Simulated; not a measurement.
# 1T-CaF2 monolayer in a perpendicular field, part 2 of 2

What dipole does a perpendicular field induce in the 1T-CaF2 monolayer, and does the gap follow? A positive field points along +c.

Plane-wave DFT, LDA, built-in PAW (the session's first sound run).

So far. Step 11 (Relaxing in the field, field -0.1 V/Å): The dipole is -0.0195 e·Å, and the gap on the mesh 7.325 eV. Step 12 (Response, atoms relaxed): The induced dipole is that of a conductor 3.31 Å thick.

## 13. Same geometry, cutoff 420 eV, functional LDA

This step: plane-wave DFT, LDA, built-in PAW.

The geometry is kept and the functional is LDA; other changes against the main runs: SCF threshold 1.0e-10 → 1.0e-09 eV and k-mesh 18×18×1 → 6×6×1.

Contents of input.yaml:

```yaml
crystal:
  lattice:
    - [3.5091688794, 0.0, 0.0]
    - [-1.7545844397, 3.0390293957, 0.0]
    - [0.0, 0.0, 19.8511204625]
  atoms:
    - { symbol: F, position: [0.6666666667, 0.3333333333, 0.4533749124] }
    - { symbol: Ca, position: [0.0, 0.0, 0.5] }
    - { symbol: F, position: [0.3333333333, 0.6666666667, 0.5466250876] }
kpoints:
  mp_grid: { grid: [6, 6, 1] }
hamiltonian:
  xc: lda
scf:
  occupations: { method: fermi_dirac, width: 0.05 }
  convergence: { dr2_threshold: 1.0e-09 }
efield:
  axis: 3
  dipole_correction: true
  ramp_position: 0.97
  ramp_width: 0.06
  amplitude: 0.1
output:
  write_potential: true
  write_density: true
  volumetric_format: npy
```

The run is started by

```sh
> dft run input.yaml --threads 2 --pin off --max-ram 3072MiB --backend cpu --events-out ev --progress --plain --runs-dir out
```

Elapsed: 1.8 s, on 2 threads of Arm Neoverse V1, shared host; peak memory 0.33 GiB.

Numbers from this step:

```
dipole along the normal : 0.01237 e·Å
```

The dipole is 0.0124 e·Å.

## 14. Same geometry, cutoff 420 eV, functional LDA (run 2)

The same run in the opposite field.

Edit input.yaml of step 13 so:

```diff
@@ -21,3 +21,3 @@
   ramp_width: 0.06
-  amplitude: 0.1
+  amplitude: -0.1
 output:
```

Wall time 1.9 s (2 threads); peak memory 0.33 GiB.

The dipole is -0.0124 e·Å.

## 15. Response at this level

This step: plane-wave DFT, LDA, built-in PAW; response to a field along the normal, atoms held.

The two signs of the field give the slope at this level.

Numbers from this step:

* equivalent conductor thickness p/(ε₀AE): 2.098 Å
* distance between the outer atoms: 1.851 Å

The induced dipole is that of a conductor 2.10 Å thick.

## 16. Same geometry, cutoff 420 eV, functional PBE

This step: plane-wave DFT, PBE, built-in PAW.

The geometry is kept and the functional is PBE; other changes against the main runs: SCF threshold 1.0e-10 → 1.0e-09 eV and k-mesh 18×18×1 → 6×6×1.

Edit input.yaml of step 14 so:

```diff
@@ -12,3 +12,3 @@
 hamiltonian:
-  xc: lda
+  xc: pbe
 scf:
@@ -21,3 +21,3 @@
   ramp_width: 0.06
-  amplitude: -0.1
+  amplitude: 0.1
 output:
```

The job ended after 1.9 s (2 threads; peak memory 0.33 GiB; 3.7 s of CPU time).

The dipole is 0.0123 e·Å.

## 17. Same geometry, cutoff 420 eV, functional PBE (run 2)

Edit input.yaml of step 16 so:

```diff
@@ -21,3 +21,3 @@
   ramp_width: 0.06
-  amplitude: 0.1
+  amplitude: -0.1
 output:
```

Wall time 1.9 s (2 threads); peak memory 0.33 GiB.

The dipole is -0.0123 e·Å.

## 18. Response at this level

This step: plane-wave DFT, PBE, built-in PAW; response to a field along the normal, atoms held.

The induced dipole is that of a conductor 2.09 Å thick.

## 19. Same geometry, cutoff 500 eV, functional r2SCAN

This step: plane-wave DFT, r2SCAN, built-in PAW.

The geometry is kept and the functional is r2SCAN; other changes against the main runs: SCF threshold 1.0e-10 → 1.0e-09 eV, cutoff 420 → 500 and k-mesh 18×18×1 → 6×6×1.

Edit input.yaml of step 17 so:

```diff
@@ -12,3 +12,3 @@
 hamiltonian:
-  xc: pbe
+  xc: r2scan
 scf:
@@ -21,3 +21,3 @@
   ramp_width: 0.06
-  amplitude: -0.1
+  amplitude: 0.1
 output:
```

Elapsed: 6.8 s, on 2 threads; peak memory 0.68 GiB; 13 s of CPU time.

The dipole is 0.0119 e·Å.

## 20. Same geometry, cutoff 500 eV, functional r2SCAN (run 2)

Edit input.yaml of step 19 so:

```diff
@@ -21,3 +21,3 @@
   ramp_width: 0.06
-  amplitude: 0.1
+  amplitude: -0.1
 output:
```

The job ended after 6.8 s (2 threads; peak memory 0.68 GiB; 13 s of CPU time).

The dipole is -0.0119 e·Å.

## 21. Response at this level

This step: plane-wave DFT, r2SCAN, built-in PAW; response to a field along the normal, atoms held.

The induced dipole is that of a conductor 2.01 Å thick.

## 22. Same geometry, cutoff 420 eV, functional HSE06

This step: plane-wave DFT, HSE06, built-in PAW.

The geometry is kept and the functional is HSE06; other changes against the main runs: SCF threshold 1.0e-10 → 1.0e-09 eV and k-mesh 18×18×1 → 6×6×1.

Edit input.yaml of step 20 so:

```diff
@@ -12,3 +12,3 @@
 hamiltonian:
-  xc: r2scan
+  xc: hse06
 scf:
@@ -21,3 +21,3 @@
   ramp_width: 0.06
-  amplitude: -0.1
+  amplitude: 0.1
 output:
```

It took 38 s on 2 threads; peak memory 1.7 GiB; 75 s of CPU time.

A gap read on the k-mesh alone can miss the band edges.

The dipole is 0.0116 e·Å.

## 23. Same geometry, cutoff 420 eV, functional HSE06 (run 2)

Edit input.yaml of step 22 so:

```diff
@@ -21,3 +21,3 @@
   ramp_width: 0.06
-  amplitude: 0.1
+  amplitude: -0.1
 output:
```

The job ended after 38 s (2 threads; peak memory 1.7 GiB).

The dipole is -0.0116 e·Å.

## 24. Comparing the runs

Times are for 2 threads of Arm Neoverse V1, shared host. The runs compared:

| no. | functional | field | dipole along the normal (e·Å) | time | memory (GiB) |
| --- | --- | --- | --- | --- | --- |
| 1 | lda | 0.1 V/Å | 0.01237 | 1.8 s | 0.33 |
| 2 | lda | -0.1 V/Å | -0.01237 | 1.9 s | 0.33 |
| 3 | pbe | 0.1 V/Å | 0.01233 | 1.9 s | 0.33 |
| 4 | pbe | -0.1 V/Å | -0.01233 | 1.9 s | 0.33 |
| 5 | r2scan | 0.1 V/Å | 0.01187 | 6.8 s | 0.68 |
| 6 | r2scan | -0.1 V/Å | -0.01187 | 6.8 s | 0.68 |
| 7 | hse06 | 0.1 V/Å | 0.01156 | 38 s | 1.7 |
| 8 | hse06 | -0.1 V/Å | -0.01156 | 38 s | 1.7 |

## 25. Response at this level

This step: plane-wave DFT, HSE06, built-in PAW; response to a field along the normal, atoms held.

The induced dipole is that of a conductor 1.96 Å thick.

## 26. Varying the input: efield.amplitude = -0.1

This step: plane-wave DFT, LDA, built-in PAW.

A run with a changed input: it repeats the earlier run at 0.05 V/Å with efield.amplitude from 0.05 to -0.1.

input.yaml, the sections that differ from step 23:

```yaml
kpoints:
  mp_grid: { grid: [18, 18, 1] }
  band_path:
    path: [[0, 0, 0], [0.5, 0, 0], [0.33333333, 0.33333333, 0], [0, 0, 0]]
    npoints: 16
hamiltonian:
  xc: lda
scf:
  occupations: { method: fermi_dirac, width: 0.05 }
  convergence: { dr2_threshold: 1.0e-10 }
# crystal, efield, output: as in step 23
```

It took 12 s on 2 threads; peak memory 0.43 GiB; 24 s of CPU time.

This step gave:

| Item | Value |
| --- | --- |
| gap on the k-mesh | 7.314 eV |
| dipole along the normal | -0.01237 e·Å |
| gap along the path | 7.311 eV |
| smallest direct gap along the path | 7.458 eV |
| gap, the smaller of path and mesh | 7.311 eV |

The electronic bands at the labelled points (eV, zero at the Fermi level of the run, which the smearing sets inside the gap):

| point | band 9 | band 10 | band 11 | band 12 | band 13 | band 14 | band 15 | band 16 |
| --- | --- | --- | --- | --- | --- | --- | --- | --- |
| Γ | -5.07 | -3.99 | -3.89 | -3.89 | 3.56 | 4.71 | 5.24 | 5.93 |
| halfway | -4.98 | -4.21 | -4.08 | -3.79 | 4.62 | 5.17 | 5.79 | 6.23 |
| M | -4.61 | -4.36 | -4.03 | -3.89 | 5.09 | 5.50 | 6.93 | 7.17 |
| halfway | -4.60 | -4.34 | -4.01 | -3.91 | 5.30 | 5.50 | 6.36 | 7.33 |
| K | -4.90 | -4.08 | -4.04 | -4.03 | 5.49 | 5.74 | 5.77 | 7.61 |
| halfway | -4.94 | -4.22 | -4.16 | -3.75 | 4.86 | 5.24 | 6.03 | 6.26 |
| Γ | -5.07 | -3.99 | -3.89 | -3.89 | 3.56 | 4.71 | 5.24 | 5.93 |

| quantity | this run | earlier run | difference |
| --- | --- | --- | --- |
| dipole along the normal (e·Å) | -0.01237 | 0.006183 | -0.019 |
| gap along the path (eV) | 7.311 | 7.324 | -0.014 |
| smallest direct gap along the path (eV) | 7.458 | 7.471 | -0.013 |
| gap on the k-mesh (eV) | 7.314 | 7.328 | -0.014 |

The applied field differs, and the slope found earlier predicts a dipole of -0.0124 e·Å; this run gives -0.0124 e·Å, in line with it.

Besides the dipole, what moves beyond 0.01 in its unit (for the dipole 0.5 % and 5e-5 e·Å): gap on the k-mesh (-0.0135 eV), gap along the path (-0.0135 eV) and smallest direct gap along the path (-0.0132 eV).

## 27. The same run with other settings

An input spoilt on purpose, to show how the run answers: it repeats the earlier run at 0.05 V/Å with kpoints.mp_grid.grid from [18, 18, 1] to [1, 1, 1], and scf.max_iter set to 60.

Edit input.yaml of step 26 so:

```diff
@@ -10,3 +10,3 @@
 kpoints:
-  mp_grid: { grid: [18, 18, 1] }
+  mp_grid: { grid: [1, 1, 1] }
   band_path:
@@ -19,2 +19,3 @@
   convergence: { dr2_threshold: 1.0e-10 }
+  max_iter: 60
 efield:
@@ -24,3 +25,3 @@
   ramp_width: 0.06
-  amplitude: -0.1
+  amplitude: 0.05
 output:
```

It took 3.1 s on 2 threads; peak memory 0.33 GiB.

| quantity | this run | earlier run | difference |
| --- | --- | --- | --- |
| dipole along the normal (e·Å) | 0.006923 | 0.006183 | 7.4e-4 |
| gap along the path (eV) | 7.161 | 7.324 | -0.16 |
| smallest direct gap along the path (eV) | 7.242 | 7.471 | -0.23 |
| gap on the k-mesh (eV) | 7.242 | 7.328 | -0.086 |

What moves beyond 0.01 in its unit (for the dipole 0.5 % and 5e-5 e·Å): smallest direct gap along the path (-0.229 eV), gap along the path (-0.164 eV), dipole along the normal (+0.00074 e·Å) and gap on the k-mesh (-0.0858 eV).

The fault (one k-point for a small cell) shows in the results, which are not taken further.

## 28. Results

```
gap without field                             : 7.33 eV
ionisation energy, upper face                 : 9.19 eV
electron affinity, upper face                 : 1.86 eV
equivalent conductor thickness, atoms held    : 2.10 Å
equivalent conductor thickness, atoms relaxed : 3.31 Å
equivalent conductor thickness, LDA           : 2.10 Å
equivalent conductor thickness, PBE           : 2.09 Å
equivalent conductor thickness, r2SCAN        : 2.01 Å
equivalent conductor thickness, HSE06         : 1.96 Å
```

The induced dipole equals that of a perfect conductor 2.10 Å thick, while the outer atoms lie 1.85 Å apart; an out-of-plane ε follows only once a thickness t is chosen, by 1 − 1/ε = 2.10 Å / t. The gap goes from 7.33 eV to 7.15 eV at 0.3 V/Å. In a field the lowest empty level of a wide-gap layer can be a state in the vacuum, whose place depends on the cell. Letting the atoms follow the field adds 1.21 Å to the equivalent conductor thickness: the ionic part of the response. Across the functionals the thickness runs from 1.96 to 2.10 Å; those runs use a coarser k-mesh, so they are to be compared with each other. Semilocal functionals give gaps that are too small, and excitons are not included.

[Logs are printed without paths, hosts, clocks, repeated set-up lines and the standing remarks that a program may print on its own settings, such as how far it seeks lower states.]

[Hosts, paths, dates, database ids (printed as entryN), source tags and the programs' standing remarks are cut or masked in the printed files.]

[Maps of the electrostatic potential energy from the program leave out the sawtooth potential of an applied field or a dipole correction, so their vacuum need not be flat; planar profiles and work functions include it.]
